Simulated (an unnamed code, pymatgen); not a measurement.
# Powder pattern of LaZnIr₆

Space group P4/mmm (no. 123), a = 3.9971 Å, c = 7.9969 Å.

```
site  atom    x    y       z
  4i    Ir    0  1/2  0.7771
  1d    Ir  1/2  1/2     1/2
  1c    Ir  1/2  1/2       0
  1b    La    0    0     1/2
  1a    Zn    0    0       0
```

A made-up structure: cell and coordinates come from a r2SCAN relaxation of a made-up starting structure.

Predict the lines for neutrons of λ = 1.494 Å (absorption by Ir left out), 0° to 60° (lines of intensity 1 or more), with isotropic B of 0.77 Å² (Ir), 0.92 Å² (La) and 1.04 Å² (Zn).

```csv
2θ (°),d (Å),I,hkl
10.720,7.9969,1.2,001
21.542,3.9971,1.4,100
30.645,2.8268,1.5,102
32.548,2.6656,3.2,003
32.559,2.6648,2.3,111
37.769,2.3080,100.0,112
43.881,1.9992,15.3,004
43.897,1.9985,39.8,200
45.313,1.9392,4.1,113
54.484,1.6319,1.0,212
55.687,1.5994,1.8,005
55.700,1.5990,4.6,203
```

The strongest lines are 112 at 37.77°, 200 at 43.90° and 004 at 43.88°. These are simulated lines (pymatgen; kinematic powder neutron diffraction, constant wavelength, bound coherent scattering lengths of natural elements, Lorentz factor 1/(sin² θ cos θ), nuclear scattering alone).

Intensity goes as |F|² × multiplicity × Lorentz factor, with F = Σ b exp(−B s²) × Σ exp 2πi(hx + ky + lz) over the elements, s = sin θ/λ (b in fm):

| hkl | s (Å⁻¹) | Ir: b·T × phase sum | La: b·T × phase sum | Zn: b·T × phase sum | abs F | m | L | I |
| --- | --- | --- | --- | --- | --- | --- | --- | --- |
| 112 | 0.217 | 10.22 × (5.77) | 7.89 × (1.00) | 5.41 × (1.00) | 72.3 | 8 | 10.1 | 100.0 |
| 005 | 0.313 | 9.83 × (3.01) | 7.53 × (-1.00) | 5.13 × (1.00) | 27.2 | 2 | 5.2 | 1.8 |
| 200 | 0.250 | 10.10 × (6.00) | 7.78 × (1.00) | 5.32 × (1.00) | 73.7 | 4 | 7.7 | 39.8 |

For 112, |F| is 97 % of what all atoms in phase would give; for 005 it is 38 %.

What the underlying runs cost (LaZnIr6), all on 4 threads of Arm Neoverse V2, shared host:

| program | run | level | atoms | k-mesh | cutoff | wall time |
| --- | --- | --- | --- | --- | --- | --- |
| pymatgen | neutron powder pattern | – | – | – | – | 1.2 s |
| unnamed code | cell relaxation | r2SCAN | 8 | 7×7×4 | 500 eV | 63 s |

[Logs are printed without paths, hosts, clocks, repeated set-up lines and the standing remarks that a program may print on its own settings, such as how far it seeks lower states.]

[A formula made up here can match a known compound.]
